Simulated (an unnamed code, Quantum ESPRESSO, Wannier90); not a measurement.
# straight Rh chain, spacing 2.14 Å: Wannier functions and conductance, part 3 of 6

Aim: a Wannier model and the conductance steps that follow from it, for this wire: straight Rh chain, spacing 2.14 Å.

Quantum ESPRESSO 7.5 and Wannier90 3.1.0; plane-wave DFT, PBE, PseudoDojo norm-conserving pseudopotentials; cross-check by the unnamed code with PAW datasets.

So far. Step 2 (Self-consistent run): The run needed 19 iterations to bring the estimated error under 1e-07 Ry. Step 6 (Localisation, bands and conductance, with dis_win_max − …): The outer window must hold at least num_wann states at every k: widen it, with enough bands computed to fill it.

## Step 7: Neighbour list from wannier90 -pp

Level of this step: maximally localised Wannier functions and ballistic conductance; plane-wave DFT, PBE, PseudoDojo norm-conserving pseudopotentials (Wannier90).

The cure tried: a wider outer window, at both ends where needed.

The .win file sets projections and windows: states in the frozen window are kept exactly, the outer window gives room to disentangle.

The input, wan.win:

```
num_wann = 9
num_bands = 37
num_iter = 200
num_print_cycles = 20
conv_tol = 1e-8
conv_window = 5
guiding_centres = true
dis_num_iter = 1500
dis_conv_tol = 1e-8
dis_win_min = -13.5671
dis_win_max = 17.4329
dis_froz_max = -1.0671
search_shells = 120
fermi_energy = -2.5671

transport = true
transport_mode = bulk
one_dim_axis = z
dist_cutoff = 17.01
dist_cutoff_mode = one_dim
tran_win_min = -4.0
tran_win_max = 2.0
tran_energy_step = 0.02

bands_plot = true
bands_num_points = 96
begin kpoint_path
G 0.0 0.0 0.0 Z 0.0 0.0 0.5
end kpoint_path

begin projections
Rh:s;p;d
end projections

begin unit_cell_cart
ang
  8.0000000000 0.0000000000 0.0000000000
  0.0000000000 8.0000000000 0.0000000000
  0.0000000000 0.0000000000 2.1390000000
end unit_cell_cart

begin atoms_frac
  Rh 0.0000000000 0.0000000000 0.0000000000
end atoms_frac

mp_grid = 1 1 16
begin kpoints
  0.0 0.0 0.0000000000
  0.0 0.0 0.0625000000
  0.0 0.0 0.1250000000
  0.0 0.0 0.1875000000
  0.0 0.0 0.2500000000
  0.0 0.0 0.3125000000
  0.0 0.0 0.3750000000
  0.0 0.0 0.4375000000
  0.0 0.0 0.5000000000
  0.0 0.0 0.5625000000
  0.0 0.0 0.6250000000
  0.0 0.0 0.6875000000
  0.0 0.0 0.7500000000
  0.0 0.0 0.8125000000
  0.0 0.0 0.8750000000
  0.0 0.0 0.9375000000
end kpoints
```

Command:

```sh
$ OMP_NUM_THREADS=1 wannier90.x -pp wan > wan.pp.log
```

The program printed:

```text
[banner, memory and clock lines left out]
+---------------------------------------------------+
             |                                                   |
             |                   WANNIER90                       |
             |                                                   |
             +---------------------------------------------------+
             |                                                   |
             |        Welcome to the Maximally-Localized         |
             |        Generalized Wannier Functions code         |
             |                             |
             |                                                   |
             |                                                   |
             |  Wannier90 Developer Group:                       |
             |    Giovanni Pizzi    (EPFL)                       |
             |    Valerio Vitale    (Cambridge)                  |
             |    David Vanderbilt  (Rutgers University)         |
             |    Nicola Marzari    (EPFL)                       |
             |    Ivo Souza         (Universidad del Pais Vasco) |
             |    Arash A. Mostofi  (Imperial College London)    |
             |    Jonathan R. Yates (University of Oxford)       |
             |                                                   |
             |  For the full list of Wannier90 3.x authors,      |
             |  please check the code documentation and the      |
             |  README on the GitHub page of the code            |
             |                                                   |
             |                                                   |
             |                                                   |
             |  [ref] "Wannier90 as a community code:            |
             |        new features and applications",            |
             |        165902 (2020).                             |
             |            |
             |                                                   |
             |  in any publications arising from the use of      |
             |                                                   |
             |  [ref] "Maximally Localized Generalised Wannier   |
             |         Functions for Composite Energy Bands"     |
             |         N. Marzari and D. Vanderbilt              |
             |         Phys. Rev. B 56 12847 (1997)              |
             |                                                   |
             |  [ref] "Maximally Localized Wannier Functions     |
             |         for Entangled Energy Bands"               |
             |         I. Souza, N. Marzari and D. Vanderbilt    |
             |         Phys. Rev. B 65 035109 (2001)             |
             |                                                   |
             |                                                   |
             | Copyright (c) 1996-2020                           |
             |        The Wannier90 Developer Group and          |
             |        individual contributors                    |
             |                                                   |
             |      Release: 3.1.0        5th March    2020      |
             |                                                   |
             | This program is free software; you can            |
             | redistribute it and/or modify it under the terms  |
             | of the GNU General Public License as published by |
             | the Free Software Foundation; either version 2 of |
             | the License, or (at your option) any later version|
             |                                                   |
             | This program is distributed in the hope that it   |
             | will be useful, but WITHOUT ANY WARRANTY; without |
             | even the implied warranty of MERCHANTABILITY or   |
             | FITNESS FOR A PARTICULAR PURPOSE. See the GNU     |
             | General Public License for more details.          |
             |                                                   |
             | You should have received a copy of the GNU General|
             | Public License along with this program; if not,   |
             | write to the Free Software Foundation, Inc.,      |
             | 675 Mass Ave, Cambridge, MA 02139, USA.           |
             |                                                   |
             +---------------------------------------------------+
             +---------------------------------------------------+

 ******************************************************************************
 * -> Using CODATA 2006 constant values                                       *
 *    (                      *
 * -> Using Bohr value from CODATA                                            *
 ******************************************************************************

 Running in serial (with parallel executable)

                                    ------
                                    SYSTEM
                                    ------

                              Lattice Vectors (Ang)
                    a_1     8.000000   0.000000   0.000000
                    a_2     0.000000   8.000000   0.000000
                    a_3     0.000000   0.000000   2.139000

                   Unit Cell Volume:     136.89600  (Ang^3)

                        Reciprocal-Space Vectors (Ang^-1)
                    b_1     0.785398   0.000000   0.000000
                    b_2     0.000000   0.785398   0.000000
                    b_3     0.000000   0.000000   2.937441

 *----------------------------------------------------------------------------*
 |   Site       Fractional Coordinate          Cartesian Coordinate (Ang)     |
 +----------------------------------------------------------------------------+
 | Rh   1   0.00000   0.00000   0.00000   |    0.00000   0.00000   0.00000    |
 *----------------------------------------------------------------------------*
                                ------------
                                K-POINT GRID
                                ------------

             Grid size =  1 x  1 x 16      Total points =   16

 *---------------------------------- MAIN ------------------------------------*
 |  Number of Wannier Functions               :                 9             |
 |  Number of Objective Wannier Functions     :                 9             |
 |  Number of input Bloch states              :                37             |
 |  Output verbosity (1=low, 5=high)          :                 1             |
[...]
|  Write on-site energies <0n|H|0n> to file  :                 F             |
 |  Use guiding centre to control phases      :                 T             |
 |  Use phases for initial projections        :                 F             |
 |  Iterations before starting guiding centres:                 0             |
 |  Iterations between using guiding centres  :                 1             |
 *----------------------------------------------------------------------------*
 *------------------------------- DISENTANGLE --------------------------------*
 |  Using band disentanglement                :                 T             |
 |  Total number of iterations                :              1500             |
 |  Mixing ratio                              :             0.500             |
 |  Convergence tolerence                     :         1.000E-08             |
 |  Convergence window                        :                 3             |
 *----------------------------------------------------------------------------*
 *-------------------------------- PLOTTING ----------------------------------*
 |  Plotting interpolated bandstructure       :                 T             |
 |   Number of K-path sections                :                 1             |
 |   Divisions along first K-path section     :                96             |
 |   Output format                            :           gnuplot             |
 |   Output mode                              :               s-k             |
 *----------------------------------------------------------------------------*
 |   K-space path sections:                                                   |
 |    From: G       0.000  0.000  0.000     To: Z       0.000  0.000  0.500   |
 *----------------------------------------------------------------------------*
 *------------------------------- TRANSPORT ----------------------------------*
 |  Transport mode                            :              bulk             |
 |   Hamiltonian from external files          :                 F             |
 |   System extended in                       :                 z             |
 |   Centre of the unit cell to which WF are translated (fract. coords):      |
 |                                       0.000000,    0.000000,    0.000000   |
 |  Fermi energy (eV)                         :            -2.567             |
 *----------------------------------------------------------------------------*

 *---------------------------------- K-MESH ----------------------------------*
 +----------------------------------------------------------------------------+
 |                    Distance to Nearest-Neighbour Shells                    |
 |                    ------------------------------------                    |
 |          Shell             Distance (Ang^-1)          Multiplicity         |
 |          -----             -----------------          ------------         |
 |             1                   0.183590                      2            |
 |             2                   0.367180                      2            |
 |             3                   0.550770                      2            |
 |             4                   0.734360                      2            |
 |             5                   0.785398                      4            |
 |             6                   0.806570                      8            |
 |             7                   0.866990                      8            |
 |             8                   0.917950                      2            |
 |             9                   0.959270                      8            |
 |            10                   1.075237                      8            |
 |            11                   1.101540                      2            |
 |            12                   1.110721                      4            |
 |            13                   1.125791                      8            |
 |            14                   1.169838                      8            |
 |            15                   1.208091                      8            |
 |            16                   1.239778                      8            |
[...]
|           113                   2.983058                     16            |
 |           114                   2.987002                      8            |
 |           115                   3.002190                      8            |
 |           116                   3.012248                      8            |
 |           117                   3.038494                     16            |
 |           118                   3.040626                      8            |
 |           119                   3.088532                     16            |
 |           120                   3.103223                      8            |
 +----------------------------------------------------------------------------+
 | The b-vectors are chosen automatically                                     |
 | The following shells are used:   1,  5                                     |
 +----------------------------------------------------------------------------+
 |                        Shell   # Nearest-Neighbours                        |
 |                        -----   --------------------                        |
 |                          1               2                                 |
 |                          5               4                                 |
 +----------------------------------------------------------------------------+
 | Completeness relation is fully satisfied [Eq. (B1), PRB 56, 12847 (1997)]  |
 +----------------------------------------------------------------------------+
 |                  b_k Vectors (Ang^-1) and Weights (Ang^2)                  |
 |                  ----------------------------------------                  |
 |            No.         b_k(x)      b_k(y)      b_k(z)        w_b           |
 |            ---        --------------------------------     --------        |
 |             1         0.000000    0.000000    0.183590    14.834462        |
 |             2         0.000000    0.000000   -0.183590    14.834462        |
 |             3         0.785398    0.000000    0.000000     0.810569        |
 |             4         0.000000    0.785398    0.000000     0.810569        |
 |             5         0.000000   -0.785398    0.000000     0.810569        |
 |             6        -0.785398    0.000000    0.000000     0.810569        |
 +----------------------------------------------------------------------------+
 |                           b_k Directions (Ang^-1)                          |
 |                           -----------------------                          |
 |            No.           x           y           z                         |
 |            ---        --------------------------------                     |
 |             1         0.000000    0.000000    0.183590                     |
 |             2         0.785398    0.000000    0.000000                     |
 |             3         0.000000    0.785398    0.000000                     |
 +----------------------------------------------------------------------------+

 *============================================================================*

 Starting a new Wannier90 calculation ...

 Exiting... wan.nnkp written.
```

## Step 8: Overlaps and projections

pw2wannier90.x computes the overlaps between neighbouring k-points and the projections.

The input, wan.p2w.in:

```
&inputpp
  prefix = 'nscf'
  outdir = './out'
  seedname = 'wan'
  write_mmn = .true.
  write_amn = .true.
  write_unk = .false.
/
```

Command:

```sh
$ OMP_NUM_THREADS=1 mpirun -n 4 pw2wannier90.x -in wan.p2w.in > wan.p2w.out
```

The program printed:

```text
[banner, memory and clock lines left out]
Program PW2WANNIER v.7.5 starts
[citation notice left out]

[...]
Reading nscf_save data

     ./out/nscf.save/

     IMPORTANT: XC functional enforced from input :
     Exchange-correlation= PBE
                           (   1   4   3   4   0   0   0)
     Any further DFT definition will be discarded
     Please, verify this is what you really want

     Reading collected, re-writing distributed wavefunctions

      Spin CASE ( default = unpolarized )

  Wannier mode is: standalone

  -----------------
  *** Reading nnkp
  -----------------

  Checking info from wannier.nnkp file

  - Real lattice is ok
  - Reciprocal lattice is ok
  - K-points are ok
  - Number of wannier functions is ok (  9)
  - All guiding functions are given

  Projections:
    0.000000    0.000000    0.000000  0  1  1    1.000000
    0.000000    0.000000    0.000000  1  1  1    1.000000
    0.000000    0.000000    0.000000  1  2  1    1.000000
    0.000000    0.000000    0.000000  1  3  1    1.000000
    0.000000    0.000000    0.000000  2  1  1    1.000000
    0.000000    0.000000    0.000000  2  2  1    1.000000
    0.000000    0.000000    0.000000  2  3  1    1.000000
    0.000000    0.000000    0.000000  2  4  1    1.000000
    0.000000    0.000000    0.000000  2  5  1    1.000000

  Reading data about k-point neighbours

  All neighbours are found

  Opening pp-files

  *** Compute  A projections

  Number of local k points =       16
       1       2       3       4       5       6       7       8       9      10
      11      12      13      14      15      16
  AMN calculated

  ---------------
  *** Compute  M
  ---------------

  Number of local k points =       16
       1       2       3       4       5       6       7       8       9      10
      11      12      13      14      15      16
  MMN calculated

  *** Orbital terms are not computed

  *** SHC terms are not computed

  ----------------
  *** Write bands
  ----------------

  *** Plot info is not printed

  *** Parity info is not printed

  ------------
  *** Stop pp
  ------------

     Internal routines:
```

(Continued in part 4 of 6.)

[Logs are printed without paths, hosts, clocks, repeated set-up lines and the standing remarks that a program may print on its own settings, such as how far it seeks lower states.]

[Hosts, paths, dates, database ids (printed as entryN), source tags and the programs' standing remarks are cut or masked in the printed files.]

[Maps of the electrostatic potential energy from the unnamed code leave out the sawtooth potential of an applied field or a dipole correction, so their vacuum need not be flat; planar profiles and work functions include it.]
